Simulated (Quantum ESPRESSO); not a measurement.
# Work-function anisotropy of V, part 3 of 6

Which face of V holds its electrons most tightly, and does packing explain the order?

Quantum ESPRESSO 7.5; plane-wave DFT, PBE, PseudoDojo norm-conserving pseudopotentials.

So far. Step 2 (Relaxing the ions of (110), PBE): The relaxation lowers the energy by 17 meV an atom. On the free atoms the largest force ends at 0.024 eV/Å. Step 6 (Potential by pp.x of (110)): On (110) the work function under LDA lies +0.22 eV from PBE's.

**7. Relaxing the ions of (100), PBE**

Level of this step: plane-wave DFT, PBE, GBRV ultrasoft pseudopotentials (Quantum ESPRESSO 7.5).

System of this step: V(100), 5 layers. The cell holds 5 atoms: 5 V. Cell: a = 3.020 Å, b = 3.020 Å, c = 22.040 Å, α = 90.0°, β = 90.0°, γ = 90.0°. It derives from V. Vacuum lies along c.

Input file 100.relax.in:

```
&control
  prefix = '100.relax'
  outdir = './out'
  pseudo_dir = './pseudo'
  nstep = 40
  forc_conv_thr = 0.001
  calculation = 'relax'
/
&system
  ibrav = 0
  nat = 5
  ntyp = 1
  ecutwfc = 40
  ecutrho = 200
  occupations = 'smearing'
  smearing = 'mv'
  degauss = 0.02
/
&electrons
  conv_thr = 1e-07
  mixing_beta = 0.4
  electron_maxstep = 120
  mixing_mode = 'local-TF'
/
&ions
/
ATOMIC_SPECIES
  V   50.9415  v_pbe_v1.4.uspp.F.UPF
CELL_PARAMETERS angstrom
  3.02000000000000 0.00000000000000 0.00000000000000
  0.00000000000000 3.02000000000000 0.00000000000000
  0.00000000000000 0.00000000000000 22.04000000000000
ATOMIC_POSITIONS crystal
  V   0.000000000000 0.000000000000 0.362976406534
  V   0.500000000000 0.500000000000 0.431488203267
  V   0.000000000000 0.000000000000 0.500000000000 0 0 0
  V   0.500000000000 0.500000000000 0.568511796733
  V   0.000000000000 0.000000000000 0.637023593466
K_POINTS automatic
  10 10 1 0 0 0
```

On the command line:

```sh
> OMP_NUM_THREADS=1 mpirun -n 4 pw.x -nk 4 -in 100.relax.in > 100.relax.out
```

The program printed:

```text
[banner, memory and clock lines left out]
Program PWSCF v.7.5 starts

          URL

     Message from routine setup:
     using ibrav=0 with symmetry is DISCOURAGED, use correct ibrav instead

     G-vector sticks info

     bravais-lattice index     =            0
     lattice parameter (alat)  =       5.7070  a.u.
     unit-cell volume          =    1356.5071 (a.u.)^3
     number of atoms/cell      =            5
     number of atomic types    =            1
     number of electrons       =        65.00
     number of Kohn-Sham states=           40
     kinetic-energy cutoff     =      40.0000  Ry
     charge density cutoff     =     200.0000  Ry
     scf convergence threshold =      1.0E-07
     mixing beta               =       0.4000
     number of iterations used =            8  local-TF  mixing
     energy convergence thresh.=      1.0E-04
     force convergence thresh. =      1.0E-03
     Exchange-correlation=  SLA  PW   PBX  PBC
                           (   1   4   3   4   0   0   0)
     nstep                     =           40

     celldm(1)=   5.706973  celldm(2)=   0.000000  celldm(3)=   0.000000
     celldm(4)=   0.000000  celldm(5)=   0.000000  celldm(6)=   0.000000

     crystal axes: (cart. coord. in units of alat)
               a(1) = (   1.000000   0.000000   0.000000 )
               a(2) = (   0.000000   1.000000   0.000000 )
               a(3) = (   0.000000   0.000000   7.298013 )

     reciprocal axes: (cart. coord. in units 2 pi/alat)
               b(1) = (  1.000000  0.000000  0.000000 )
               b(2) = (  0.000000  1.000000  0.000000 )
               b(3) = (  0.000000  0.000000  0.137024 )

     PseudoPot. # 1 for V  read from file:
     ./pseudo/v_pbe_v1.4.uspp.F.UPF
     Pseudo is Ultrasoft + core correction, Zval = 13.0
     Generated by new atomic code, or converted to UPF format
     Using radial grid of  853 points,  6 beta functions with:
                l(1) =   0
                l(2) =   0
                l(3) =   1
                l(4) =   1
                l(5) =   2
                l(6) =   2
     Q(r) pseudized with  8 coefficients,  rinner =    1.100   1.100   1.100
                                                       1.100   1.100

     atomic species   valence    mass     pseudopotential
     V                13.00    50.94150     V ( 1.00)

     16 Sym. Ops., with inversion, found

   Cartesian axes

     site n.     atom                  positions (alat units)
         1        V      tau(   1) = (   0.0000000   0.0000000   2.6490066  )
         2        V      tau(   2) = (   0.5000000   0.5000000   3.1490066  )
         3        V      tau(   3) = (   0.0000000   0.0000000   3.6490066  )
         4        V      tau(   4) = (   0.5000000   0.5000000   4.1490066  )
         5        V      tau(   5) = (   0.0000000   0.0000000   4.6490066  )

     number of k points=    21  Marzari-Vanderbilt smearing, width (Ry)=  0.0200
                       cart. coord. in units 2pi/alat
        k(    1) = (   0.0000000   0.0000000   0.0000000), wk =   0.0200000
        k(    2) = (   0.0000000   0.1000000   0.0000000), wk =   0.0800000
        k(    3) = (   0.0000000   0.2000000   0.0000000), wk =   0.0800000
        k(    4) = (   0.0000000   0.3000000   0.0000000), wk =   0.0800000
        k(    5) = (   0.0000000   0.4000000   0.0000000), wk =   0.0800000
        k(    6) = (   0.0000000  -0.5000000   0.0000000), wk =   0.0400000
        k(    7) = (   0.1000000   0.1000000   0.0000000), wk =   0.0800000
        k(    8) = (   0.1000000   0.2000000   0.0000000), wk =   0.1600000
        k(    9) = (   0.1000000   0.3000000   0.0000000), wk =   0.1600000
        k(   10) = (   0.1000000   0.4000000   0.0000000), wk =   0.1600000
        k(   11) = (   0.1000000  -0.5000000   0.0000000), wk =   0.0800000
        k(   12) = (   0.2000000   0.2000000   0.0000000), wk =   0.0800000
        k(   13) = (   0.2000000   0.3000000   0.0000000), wk =   0.1600000
        k(   14) = (   0.2000000   0.4000000   0.0000000), wk =   0.1600000
        k(   15) = (   0.2000000  -0.5000000   0.0000000), wk =   0.0800000
        k(   16) = (   0.3000000   0.3000000   0.0000000), wk =   0.0800000
        k(   17) = (   0.3000000   0.4000000   0.0000000), wk =   0.1600000
        k(   18) = (   0.3000000  -0.5000000   0.0000000), wk =   0.0800000
        k(   19) = (   0.4000000   0.4000000   0.0000000), wk =   0.0800000
        k(   20) = (   0.4000000  -0.5000000   0.0000000), wk =   0.0800000
        k(   21) = (  -0.5000000  -0.5000000   0.0000000), wk =   0.0200000

     Dense  grid:    64783 G-vectors     FFT dimensions: (  25,  25, 192)

     Smooth grid:    46579 G-vectors     FFT dimensions: (  24,  24, 180)

     Check: negative core charge=   -0.000003

     Initial potential from superposition of free atoms

     starting charge      64.9939, renormalised to      65.0000

     negative rho (up, down):  5.928E-03 0.000E+00
     Starting wfcs are   50 randomized atomic wfcs

     per-process dynamical memory:    63.3 Mb

     Self-consistent Calculation

     iteration #  1     ecut=    40.00 Ry     beta= 0.40
     Davidson diagonalization with overlap
     ethr =  1.00E-02,  avg # of iterations =  2.8

     negative rho (up, down):  7.064E-03 0.000E+00

     total energy              =    -724.96335204 Ry
     estimated scf accuracy    <       9.60352856 Ry

     iteration #  2     ecut=    40.00 Ry     beta= 0.40
     Davidson diagonalization with overlap
     ethr =  1.00E-02,  avg # of iterations =  1.9

     negative rho (up, down):  6.997E-03 0.000E+00

     total energy              =    -725.16645186 Ry
     estimated scf accuracy    <       0.95904568 Ry

     iteration #  3     ecut=    40.00 Ry     beta= 0.40
     Davidson diagonalization with overlap
     ethr =  1.48E-03,  avg # of iterations =  3.4

     negative rho (up, down):  7.398E-03 0.000E+00

     total energy              =    -725.05786153 Ry
     estimated scf accuracy    <       0.86354447 Ry

     iteration #  4     ecut=    40.00 Ry     beta= 0.40
     Davidson diagonalization with overlap
     ethr =  1.33E-03,  avg # of iterations =  3.4

     negative rho (up, down):  7.434E-03 0.000E+00

     total energy              =    -725.15655108 Ry
     estimated scf accuracy    <       0.47513838 Ry

     iteration #  5     ecut=    40.00 Ry     beta= 0.40
     Davidson diagonalization with overlap
     ethr =  7.31E-04,  avg # of iterations =  3.9

     negative rho (up, down):  6.772E-03 0.000E+00

     total energy              =    -725.13940276 Ry
[...]
3.6115   3.7525   3.7668   3.7668   3.9513   3.9513   4.5775   4.9336

          k = 0.0000 0.1000 0.0000 (  5767 PWs)   bands (ev):

   -60.7545 -60.7491 -60.5622 -60.2149 -60.1986 -34.7498 -34.7393 -34.6147
   -34.6083 -34.5891 -34.5655 -34.4697 -34.3825 -34.3329 -34.0780 -33.9997
   -33.9259 -33.8973 -33.8840 -33.8767  -2.6232  -1.2790   0.2651   0.4401
     0.6973   0.8851   1.1169   2.5411   3.1864   3.1948   3.3411   3.3784
     3.6131   3.6322   3.7915   3.9257   4.0849   4.2419   4.5605   4.8077

          k = 0.0000 0.2000 0.0000 (  5787 PWs)   bands (ev):

   -60.7411 -60.7372 -60.5555 -60.2200 -60.2087 -34.7986 -34.7683 -34.6549
   -34.6438 -34.5535 -34.5362 -34.4485 -34.4305 -34.3265 -34.0285 -34.0042
   -33.9498 -33.9319 -33.9109 -33.8820  -2.0777  -0.8233   0.4448   0.6944
     0.8057   0.9989   1.5675   2.5651   2.7415   2.8902   3.0861   3.2071
     3.2557   3.6081   3.7165   4.2980   4.4436   4.4671   4.5545   4.9682

          k = 0.0000 0.3000 0.0000 (  5822 PWs)   bands (ev):

   -60.7242 -60.7220 -60.5464 -60.2267 -60.2223 -34.8535 -34.7964 -34.7108
   -34.6905 -34.5051 -34.4961 -34.4860 -34.4164 -34.3158 -34.0241 -33.9963
   -33.9833 -33.9603 -33.9355 -33.8880  -1.2685  -0.2591   0.5585   0.7340
     0.9096   1.4244   2.1839   2.3992   2.7220   2.7355   2.7401   2.9195
     3.2868   3.3300   3.9186   4.2725   4.7321   4.7529   4.7607   5.0075

          k = 0.0000 0.4000 0.0000 (  5820 PWs)   bands (ev):

   -60.7104 -60.7093 -60.5379 -60.2344 -60.2326 -34.8903 -34.8139 -34.7699
   -34.7258 -34.5089 -34.4616 -34.4591 -34.4136 -34.3016 -34.0361 -34.0149
   -34.0101 -33.9923 -33.9131 -33.8993  -0.3844   0.0541   0.5551   0.8506
     0.9424   1.8478   2.1986   2.4237   2.6711   2.7377   2.7661   2.7955
     2.9953   3.7996   4.0509   4.1788   4.7880   4.9028   4.9389   5.2469

          k = 0.0000-0.5000 0.0000 (  5836 PWs)   bands (ev):

   -60.7050 -60.7043 -60.5344 -60.2394 -60.2349 -34.9025 -34.8193 -34.7926
   -34.7419 -34.5184 -34.4442 -34.4435 -34.4129 -34.2929 -34.0506 -34.0333
   -34.0284 -33.9536 -33.9481 -33.8867   0.0952   0.2048   0.3651   0.9246
     0.9740   2.0943   2.1353   2.3187   2.6207   2.7547   2.7584   2.8800
     2.8910   3.9514   3.9906   4.3823   4.9651   4.9783   5.1093   5.2440

          k = 0.1000 0.1000 0.0000 (  5794 PWs)   bands (ev):

   -60.7498 -60.7449 -60.5598 -60.2165 -60.2019 -34.7606 -34.7448 -34.6253
   -34.6068 -34.5972 -34.5808 -34.4450 -34.3916 -34.3489 -34.0485 -34.0121
   -33.9226 -33.9215 -33.9007 -33.8667  -2.4357  -1.1094   0.3805   0.5486
     0.7883   1.0183   1.1176   2.4758   2.8558   3.0909   3.2773   3.5148
     3.5295   3.6126   3.7851   3.8402   4.0040   4.4447   4.5601   4.9628

          k = 0.1000 0.2000 0.0000 (  5801 PWs)   bands (ev):

   -60.7372 -60.7337 -60.5533 -60.2208 -60.2108 -34.7961 -34.7645 -34.6543
   -34.6506 -34.5791 -34.5699 -34.4265 -34.4233 -34.3464 -34.0213 -34.0038
   -33.9671 -33.9455 -33.8964 -33.8825  -1.9014  -0.6486   0.6027   0.8233
     0.9722   1.0642   1.5321   2.4529   2.5307   2.7920   2.9556   3.1578
     3.5327   3.5508   3.6361   3.9978   4.2661   4.5527   4.6195   5.0434

          k = 0.1000 0.3000 0.0000 (  5807 PWs)   bands (ev):

   -60.7215 -60.7194 -60.5444 -60.2265 -60.2229 -34.8440 -34.7909 -34.7085
   -34.6922 -34.5653 -34.5257 -34.4540 -34.4187 -34.3332 -34.0299 -34.0101
   -33.9845 -33.9399 -33.9209 -33.8995  -1.1121  -0.0807   0.7346   0.8983
     1.0645   1.4412   2.0879   2.3394   2.4575   2.6091   2.7853   3.0693
     3.1061   3.4044   3.7574   4.0814   4.4822   4.6802   4.9042   5.1018

          k = 0.1000 0.4000 0.0000 (  5817 PWs)   bands (ev):

   -60.7086 -60.7076 -60.5364 -60.2336 -60.2315 -34.8798 -34.8097 -34.7605
   -34.7286 -34.5489 -34.4898 -34.4727 -34.4105 -34.3224 -34.0409 -34.0341
   -33.9737 -33.9705 -33.9156 -33.9122  -0.2504   0.2228   0.7191   1.0229
     1.0862   1.7812   2.0817   2.3235   2.4597   2.5534   2.6917   3.1035
     3.1719   3.6599   3.9346   4.0552   4.5058   4.9559   5.0829   5.2425

          k = 0.1000-0.5000 0.0000 (  5836 PWs)   bands (ev):

   -60.7037 -60.7030 -60.5331 -60.2380 -60.2335 -34.8922 -34.8158 -34.7808
   -34.7443 -34.5447 -34.4786 -34.4783 -34.4017 -34.3183 -34.0530 -34.0196
   -34.0133 -33.9456 -33.9388 -33.9029   0.2579   0.3375   0.5084   1.0496
     1.1515   1.9507   2.0532   2.2801   2.3682   2.3947   2.8324   3.0649
     3.2656   3.8981   4.0965   4.1476   4.4921   5.0516   5.2096   5.2848

          k = 0.2000 0.2000 0.0000 (  5780 PWs)   bands (ev):

   -60.7270 -60.7244 -60.5473 -60.2231 -60.2167 -34.7995 -34.7616 -34.6869
   -34.6527 -34.6122 -34.6092 -34.4230 -34.4094 -34.3844 -34.0327 -34.0010
   -33.9642 -33.9378 -33.9358 -33.8716  -1.4046  -0.1732   0.9741   1.1512
     1.2504   1.4165   1.4311   2.3043   2.3224   2.3877   2.7673   3.0216
     3.2172   3.7149   3.7289   3.8341   3.9888   4.4615   4.7992   5.2253

          k = 0.2000 0.3000 0.0000 (  5776 PWs)   bands (ev):

   -60.7143 -60.7127 -60.5393 -60.2261 -60.2245 -34.8235 -34.7784 -34.7202
   -34.6995 -34.6199 -34.5878 -34.4582 -34.4225 -34.3823 -34.0392 -33.9972
   -33.9748 -33.9529 -33.9287 -33.8867  -0.6891   0.4071   1.2007   1.3281
     1.4454   1.4970   1.8857   2.1614   2.2648   2.3928   2.6511   2.7544
     2.8952   3.6272   3.7010   3.8584   4.1511   4.5376   4.8620   5.2846

          k = 0.2000 0.4000 0.0000 (  5802 PWs)   bands (ev):

   -60.7040 -60.7031 -60.5324 -60.2314 -60.2287 -34.8529 -34.8013 -34.7491
   -34.7384 -34.6070 -34.5586 -34.5198 -34.4044 -34.3729 -34.0583 -34.0124
   -33.9534 -33.9491 -33.9258 -33.9207   0.0697   0.6827   1.1109   1.3768
     1.4547   1.7010   1.9131   2.2013   2.2785   2.3502   2.4921   3.0652
     3.3133   3.5392   3.7912   4.0091   4.1553   4.7981   5.0126   5.2360

          k = 0.2000-0.5000 0.0000 (  5806 PWs)   bands (ev):

   -60.7000 -60.6994 -60.5296 -60.2341 -60.2298 -34.8650 -34.8097 -34.7623
   -34.7537 -34.5882 -34.5566 -34.5481 -34.3888 -34.3683 -34.0876 -33.9756
   -33.9638 -33.9440 -33.9437 -33.9265   0.6048   0.7000   0.8041   1.3292
     1.5972   1.7662   1.8998   2.0523   2.1827   2.3749   2.6288   3.3549
     3.3709   3.7516   3.8573   4.0999   4.1872   4.9164   5.1290   5.2021

          k = 0.3000 0.3000 0.0000 (  5768 PWs)   bands (ev):

   -60.7055 -60.7044 -60.5328 -60.2267 -60.2256 -34.8137 -34.7715 -34.7634
   -34.7216 -34.6335 -34.6299 -34.4936 -34.4278 -34.4150 -34.0249 -34.0160
   -33.9717 -33.9511 -33.9504 -33.8769  -0.1413   1.0105   1.3127   1.6131
     1.7478   1.8667   2.0018   2.0216   2.2923   2.3051   2.3981   2.4241
     2.6548   3.7723   3.8064   3.8555   3.9748   4.6348   4.8258   5.4906

          k = 0.3000 0.4000 0.0000 (  5790 PWs)   bands (ev):

   -60.6983 -60.6975 -60.5273 -60.2286 -60.2252 -34.8237 -34.8027 -34.7768
   -34.7562 -34.6325 -34.6287 -34.5463 -34.4280 -34.3919 -34.0752 -34.0150
   -33.9570 -33.9525 -33.9370 -33.8899   0.3468   1.0657   1.2672   1.6046
     1.7928   1.9507   1.9860   2.2003   2.2209   2.2851   2.4726   2.7067
     2.9125   3.7887   3.9577   4.0555   4.2691   4.8510   4.9135   5.4618

          k = 0.3000-0.5000 0.0000 (  5764 PWs)   bands (ev):

   -60.6956 -60.6949 -60.5252 -60.2294 -60.2251 -34.8315 -34.8145 -34.7858
   -34.7714 -34.6266 -34.6226 -34.5726 -34.4205 -34.3761 -34.1019 -34.0247
   -33.9504 -33.9336 -33.9212 -33.9180   0.6532   0.8195   1.2592   1.6491
     1.7638   1.8470   1.8947   2.1359   2.2620   2.3955   2.6844   2.8231
     3.1648   3.7554   3.9749   4.3094   4.6213   4.8906   4.9726   5.4425

          k = 0.4000 0.4000 0.0000 (  5788 PWs)   bands (ev):

   -60.6937 -60.6930 -60.5233 -60.2264 -60.2224 -34.8255 -34.8125 -34.8096
   -34.7775 -34.6677 -34.6526 -34.5178 -34.4625 -34.3744 -34.0873 -34.0709
   -33.9629 -33.9450 -33.9190 -33.8807   0.4745   0.8090   1.5417   1.5781
     1.9462   1.9656   2.0208   2.2469   2.3902   2.4789   2.5428   2.5734
     2.7962   4.2818   4.3539   4.4177   4.5540   4.9586   5.1703   5.5869

          k = 0.4000-0.5000 0.0000 (  5782 PWs)   bands (ev):

   -60.6920 -60.6913 -60.5217 -60.
[key lines of the parts left out:]
total energy              =    -725.17028708 Ry
the Fermi energy is     3.2975 ev
convergence has been achieved in   9 iterations
```

Wall time 18 min (4 MPI ranks of AMD EPYC 7571, shared host); peak memory 0.61 GiB; 72 min of CPU time.

The steps of the relaxation:

```
step  energy less that of the first step (eV)  largest force (eV/Å)
   1                                   0.0000                1.2510
   2                                  -0.0899                1.1163
   3                                  -0.1670                0.9449
   4                                  -0.2452                0.6555
   5                                  -0.2909                0.4501
   6                                  -0.2995                0.4281
   7                                  -0.3101                0.3707
   8                                  -0.3232                0.2688
   9                                  -0.3347                0.1049
  10                                  -0.3366                0.0068
  11                                  -0.3366                0.0001
```

The atoms that moved most (Å):

```
atom     dx     dy      dz  length
  V5  0.000  0.000  -0.232   0.232
  V1  0.000  0.000   0.232   0.232
  V2  0.000  0.000  -0.007   0.007
  V4  0.000  0.000   0.007   0.007
```

The relaxation lowers the energy by 67 meV an atom. On the free atoms the largest force ends at 0.000 eV/Å.

Read from the output:

| Property | Result |
| --- | --- |
| free energy | -9866.4708 eV |
| Fermi energy | 3.281 eV |

(Part 3 of 6 ends here.)

[Logs are printed without paths, hosts, clocks, repeated set-up lines and the standing remarks that a program may print on its own settings, such as how far it seeks lower states.]

[Hosts, paths, dates, database ids (printed as entryN), source tags and the programs' standing remarks are cut or masked in the printed files.]

[Maps of the electrostatic potential energy from the unnamed code leave out the sawtooth potential of an applied field or a dipole correction, so their vacuum need not be flat; planar profiles and work functions include it.]
